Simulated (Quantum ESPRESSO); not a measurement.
# 2H-WSe2, 1 layer: a series in the share of short-range exact exchange, part 2 of 3

Aim: how the results for 2H-WSe2, 1 layer change with the share of short-range exact exchange.

Quantum ESPRESSO 7.5; plane-wave DFT, PBE, SG15 norm-conserving pseudopotentials.

So far. Step 2 (Relaxing cell and ions of the reference):  The last row is no step: it is a fresh SCF in the final cell with a new plane-wave basis, +0 meV from the row before.

## (3) SCF with pw.x, 0

The self-consistent run of this member.

Level of this step: plane-wave DFT, PBE, SG15 norm-conserving pseudopotentials (Quantum ESPRESSO 7.5).

File m0.scf.in:

```
&control
  prefix = 'm0.scf'
  outdir = './out'
  pseudo_dir = './pseudo'
  calculation = 'scf'
  tprnfor = .true.
/
&system
  ibrav = 0
  nat = 3
  ntyp = 2
  ecutwfc = 60
  ecutrho = 240
  occupations = 'fixed'
  nbnd = 23
/
&electrons
  conv_thr = 1e-08
  mixing_beta = 0.6
  electron_maxstep = 120
/
ATOMIC_SPECIES
  Se  78.9710  Se_ONCV_PBE-1.2.upf
  W   183.8400  W_ONCV_PBE-1.2.upf
CELL_PARAMETERS angstrom
  3.31815931000000 0.00000000000000 0.00000000000000
  -1.65907965500000 2.87361025600000 0.00000000000000
  0.00000000000000 0.00000000000000 18.74034793400000
ATOMIC_POSITIONS crystal
  Se  0.333333333300 0.666666666700 0.410331696300
  W   0.000000000000 0.000000000000 0.500000000000
  Se  0.333333333300 0.666666666700 0.589668303700
K_POINTS automatic
  9 9 1 0 0 0
```

Started as:

```bash
$ OMP_NUM_THREADS=1 mpirun -n 4 pw.x -nk 4 -in m0.scf.in > m0.scf.out
```

What it wrote:

```text
[banner, memory and clock lines left out]
Program PWSCF v.7.5 starts
[citation notice left out]

[...]
Message from routine setup:
[...]
bravais-lattice index     =            0
     lattice parameter (alat)  =       6.2704  a.u.
     unit-cell volume          =    1205.8668 (a.u.)^3
     number of atoms/cell      =            3
     number of atomic types    =            2
     number of electrons       =        40.00
     number of Kohn-Sham states=           23
     kinetic-energy cutoff     =      60.0000  Ry
     charge density cutoff     =     240.0000  Ry
     scf convergence threshold =      1.0E-08
     mixing beta               =       0.6000
     number of iterations used =            8  plain     mixing
     Exchange-correlation= PBE
                           (   1   4   3   4   0   0   0)

[...]
PseudoPot. # 1 for Se read from file:
     ./pseudo/Se_ONCV_PBE-1.2.upf
     Pseudo is Norm-conserving, Zval =  6.0
     Generated using ONCVPSP code by D. R. Hamann
     Using radial grid of  602 points,  6 beta functions with:
                l(1) =   0
                l(2) =   0
                l(3) =   1
                l(4) =   1
                l(5) =   2
                l(6) =   2

     PseudoPot. # 2 for W  read from file:
     ./pseudo/W_ONCV_PBE-1.2.upf
     Pseudo is Norm-conserving, Zval = 28.0
     Generated using ONCVPSP code by D. R. Hamann
     Using radial grid of  602 points,  8 beta functions with:
                l(1) =   0
                l(2) =   0
                l(3) =   1
                l(4) =   1
                l(5) =   2
                l(6) =   2
                l(7) =   3
                l(8) =   3

     atomic species   valence    mass     pseudopotential
     Se                6.00    78.97100     Se( 1.00)
     W                28.00   183.84000     W ( 1.00)

     12 Sym. Ops. (no inversion) found

[...]
number of k points=    12
[...]
Dense  grid:    75907 G-vectors     FFT dimensions: (  32,  32, 180)

     Initial potential from superposition of free atoms

     starting charge      39.8971, renormalised to      40.0000

     negative rho (up, down):  1.603E-04 0.000E+00
     Starting wfcs are random

     per-process dynamical memory:    57.3 Mb

     Self-consistent Calculation

     iteration #  1     ecut=    60.00 Ry     beta= 0.60
     Davidson diagonalization with overlap
     ethr =  1.00E-02,  avg # of iterations = 14.8

     Threshold (ethr) on eigenvalues was too large:
     Diagonalizing with lowered threshold

     Davidson diagonalization with overlap
     ethr =  3.83E-04,  avg # of iterations =  2.4

     negative rho (up, down):  1.332E-05 0.000E+00

     total energy              =    -581.84906085 Ry
     estimated scf accuracy    <       0.12866460 Ry

     iteration #  2     ecut=    60.00 Ry     beta= 0.60
[...]
negative rho (up, down):  9.732E-06 0.000E+00

[...]
total energy              =    -581.81943844 Ry
     estimated scf accuracy    <       0.50392174 Ry

     iteration #  3     ecut=    60.00 Ry     beta= 0.60
[...]
negative rho (up, down):  3.611E-06 0.000E+00

[...]
total energy              =    -581.90167199 Ry
     estimated scf accuracy    <       0.03070010 Ry

     iteration #  4     ecut=    60.00 Ry     beta= 0.60
[...]
negative rho (up, down):  5.228E-08 0.000E+00

[...]
total energy              =    -581.90561437 Ry
     estimated scf accuracy    <       0.00093406 Ry

     iteration #  5     ecut=    60.00 Ry     beta= 0.60
[...]
total energy              =    -581.90579211 Ry
     estimated scf accuracy    <       0.00018694 Ry

     iteration #  6     ecut=    60.00 Ry     beta= 0.60
[...]
total energy              =    -581.90580746 Ry
     estimated scf accuracy    <       0.00000910 Ry

     iteration #  7     ecut=    60.00 Ry     beta= 0.60
[...]
total energy              =    -581.90581002 Ry
     estimated scf accuracy    <       0.00000548 Ry

     iteration #  8     ecut=    60.00 Ry     beta= 0.60
[...]
total energy              =    -581.90581110 Ry
     estimated scf accuracy    <       0.00000038 Ry

     iteration #  9     ecut=    60.00 Ry     beta= 0.60
[...]
total energy              =    -581.90581110 Ry
     estimated scf accuracy    <       0.00000009 Ry

     iteration # 10     ecut=    60.00 Ry     beta= 0.60
[...]
End of self-consistent calculation

          k = 0.0000 0.0000 0.0000 (  9537 PWs)   bands (ev):

   -72.6381 -36.8680 -36.7588 -36.7588 -26.8047 -26.8047 -26.7991 -26.7852
   -26.7540 -26.7540 -26.7329 -13.2322 -12.0139  -4.6663  -0.8617  -0.8617
    -0.6972   0.2440   0.2440   1.1353   4.3559   4.3559   4.5173

          k = 0.0000 0.1283 0.0000 (  9505 PWs)   bands (ev):

   -72.6370 -36.8633 -36.7836 -36.7646 -26.8048 -26.8044 -26.7984 -26.7861
   -26.7545 -26.7541 -26.7325 -13.0551 -11.9239  -4.4366  -1.3892  -1.0810
    -0.6904  -0.0475   0.2667   1.0668   3.8743   4.0189   4.2976

[...]
highest occupied, lowest unoccupied level (ev):     1.4600    3.0257

!    total energy              =    -581.90581111 Ry
     estimated scf accuracy    <          9.5E-10 Ry

     The total energy is the sum of the following terms:
     one-electron contribution =   -2533.17754303 Ry
     hartree contribution      =    1270.01537315 Ry
     xc contribution           =     -50.87611954 Ry
     ewald contribution        =     732.13247831 Ry

     convergence has been achieved in  10 iterations

     Forces acting on atoms (cartesian axes, Ry/au):

     atom    1 type  1   force =     0.00000000    0.00000000   -0.00021225
     atom    2 type  2   force =    -0.00000000   -0.00000000    0.00000000
     atom    3 type  1   force =    -0.00000000   -0.00000000    0.00021225

     Total force =     0.000300     Total SCF correction =     0.000086
     SCF correction compared to forces is large: reduce conv_thr to get better values

[...]
```

Run time: 15 s. Hardware: 4 MPI ranks of Arm Neoverse V1, shared host; peak memory 0.43 GiB; 60 s of CPU time.

Numbers from this step:

```
free energy                          : -7917.2319 eV
valence top, on the run's zero       : 1.460 eV
conduction bottom, on the run's zero : 3.026 eV
gap by band count                    : 1.566 eV
```

## (4) Potential by pp.x, 0

plot_num = 11 writes the bare and Hartree potential, from which vacuum levels or, in a crystal, the mean potential are read.

File m0.pot.in:

```
&inputpp
  prefix = 'm0.scf'
  outdir = './out'
  filplot = 'm0.pot.dat'
  plot_num = 11
/
```

Started as:

```bash
$ OMP_NUM_THREADS=1 mpirun -n 4 pp.x -in m0.pot.in > m0.pot.out
```

What it wrote:

```text
[banner, memory and clock lines left out]
Program POST-PROC v.7.5 starts

          URL

     ./out/m0.scf.save/

     IMPORTANT: XC functional enforced from input :
     Exchange-correlation= PBE
                           (   1   4   3   4   0   0   0)
     Any further DFT definition will be discarded
     Please, verify this is what you really want

     Calling punch_plot, plot_num =  11
     Writing data to file  m0.pot.dat
     Message from routine chdens:
     namelist plot not found or invalid, exiting
```

Run time: 0.72 s. Hardware: 4 MPI ranks; peak memory 0.09 GiB.

This step gave:

```
potential in the middle of the vacuum, over the valence top : 5.082 eV
```

Electrostatic potential energy of an electron; zero at the highest filled level of the SCF mesh. Table of potential energy, planar mean by z:

```csv
z (Å),"potential energy, planar mean (eV)"
0.0,5.08
0.5,5.08
1.0,5.08
1.5,5.08
2.0,5.08
2.5,5.08
3.0,5.08
3.5,5.08
4.0,5.08
4.5,5.08
5.0,5.06
5.5,5.00
6.0,4.74
6.5,3.55
7.0,-1.65
7.5,-15.4
8.0,-13.1
8.5,-5.25
9.0,-15.0
9.5,-21.7
10.0,-7.50
10.5,-7.49
11.0,-17.6
11.5,-7.78
12.0,1.96
12.5,4.39
13.0,4.92
13.5,5.05
14.0,5.07
14.5,5.08
15.0,5.08
15.5,5.08
16.0,5.08
16.5,5.08
17.0,5.08
17.5,5.08
18.0,5.08
18.5,5.08
```

## (5) Ground state, 0.1

Level of this step: plane-wave DFT, screened hybrid with 0.1 exact exchange, SG15 norm-conserving pseudopotentials (Quantum ESPRESSO 7.5). input_dft overrides the functional of the files.

m1.scf.in, as its differences from the input of step 3:

```diff
@@ -1,3 +1,3 @@
 &control
-  prefix = 'm0.scf'
+  prefix = 'm1.scf'
   outdir = './out'
@@ -15,2 +15,8 @@
   nbnd = 23
+  input_dft = 'hse'
+  exx_fraction = 0.1
+  nqx1 = 3
+  nqx2 = 3
+  nqx3 = 1
+  ecutfock = 60
 /
```

Started as:

```bash
$ OMP_NUM_THREADS=1 mpirun -n 4 pw.x -nk 4 -in m1.scf.in > m1.scf.out
```

What it wrote:

```text
[banner, memory and clock lines left out]
Program PWSCF v.7.5 starts
[...]
Message from routine setup:
[...]
number of electrons       =        40.00
     number of Kohn-Sham states=           23
     kinetic-energy cutoff     =      60.0000  Ry
     charge density cutoff     =     240.0000  Ry
[...]
number of k points=    12
[...]
Dense  grid:    75907 G-vectors     FFT dimensions: (  32,  32, 180)
[...]
negative rho (up, down):  1.603E-04 0.000E+00
     Starting wfcs are random
[...]
negative rho (up, down):  1.332E-05 0.000E+00
[...]
estimated scf accuracy    <       0.12866460 Ry
[...]
negative rho (up, down):  9.732E-06 0.000E+00
[...]
estimated scf accuracy    <       0.50392174 Ry
[...]
negative rho (up, down):  3.611E-06 0.000E+00
[...]
estimated scf accuracy    <       0.03070010 Ry
[...]
negative rho (up, down):  5.228E-08 0.000E+00
[...]
estimated scf accuracy    <       0.00093406 Ry
[...]
estimated scf accuracy    <       0.00018694 Ry
[...]
estimated scf accuracy    <       0.00000910 Ry
[...]
estimated scf accuracy    <       0.00000548 Ry
[...]
estimated scf accuracy    <       0.00000038 Ry
[...]
estimated scf accuracy    <       0.00000009 Ry
[...]
highest occupied, lowest unoccupied level (ev):     1.4600    3.0257
!    total energy              =    -581.90581111 Ry
     estimated scf accuracy    <          9.5E-10 Ry
     convergence has been achieved in  10 iterations
[...]
estimated scf accuracy    <       0.00529110 Ry
[...]
estimated scf accuracy    <       0.03522947 Ry
[...]
estimated scf accuracy    <       0.00002589 Ry
[...]
estimated scf accuracy    <       0.00000883 Ry
[...]
estimated scf accuracy    <       0.00000080 Ry
[...]
estimated scf accuracy    <       0.00000012 Ry
[...]
highest occupied, lowest unoccupied level (ev):     1.2430    3.0278
!    total energy              =    -581.41069335 Ry
     estimated scf accuracy    <          1.6E-09 Ry
     convergence has been achieved in   7 iterations
[...]
estimated scf accuracy    <       0.00001325 Ry
[...]
estimated scf accuracy    <       0.00007601 Ry
[...]
estimated scf accuracy    <       0.00000022 Ry
[...]
estimated scf accuracy    <       0.00000003 Ry
[...]
highest occupied, lowest unoccupied level (ev):     1.2413    3.0303
!    total energy              =    -581.41077706 Ry
     estimated scf accuracy    <          8.0E-10 Ry
     convergence has been achieved in   5 iterations
[...]
estimated scf accuracy    <       0.00000004 Ry
[...]
estimated scf accuracy    <       0.00000014 Ry
[...]
highest occupied, lowest unoccupied level (ev):     1.2408    3.0303
!    total energy              =    -581.41077774 Ry
     estimated scf accuracy    <          4.6E-09 Ry
     convergence has been achieved in   3 iterations
[...]
estimated scf accuracy    <       0.00000007 Ry
[...]
estimated scf accuracy    <       0.00000050 Ry
[...]
highest occupied, lowest unoccupied level (ev):     1.2411    3.0306
!    total energy              =    -581.41077776 Ry
     estimated scf accuracy    <          1.1E-10 Ry
     convergence has been achieved in   3 iterations
[...]
!!   total energy              =    -581.41077777 Ry
[...]
Total force =     0.017744     Total SCF correction =     0.000029
[...]
```

Elapsed: 1.9 min, on 4 MPI ranks; peak memory 3.6 GiB.

Numbers from this step:

* free energy: -7910.4966 eV
* valence top, on the run's zero: 1.241 eV
* conduction bottom, on the run's zero: 3.031 eV
* gap by band count: 1.790 eV

(Continued in part 3 of 3.)

[Logs are printed without paths, hosts, clocks, repeated set-up lines and the standing remarks that a program may print on its own settings, such as how far it seeks lower states.]

[Hosts, paths, dates, database ids (printed as entryN), source tags and the programs' standing remarks are cut or masked in the printed files.]

[Maps of the electrostatic potential energy from the unnamed code leave out the sawtooth potential of an applied field or a dipole correction, so their vacuum need not be flat; planar profiles and work functions include it.]
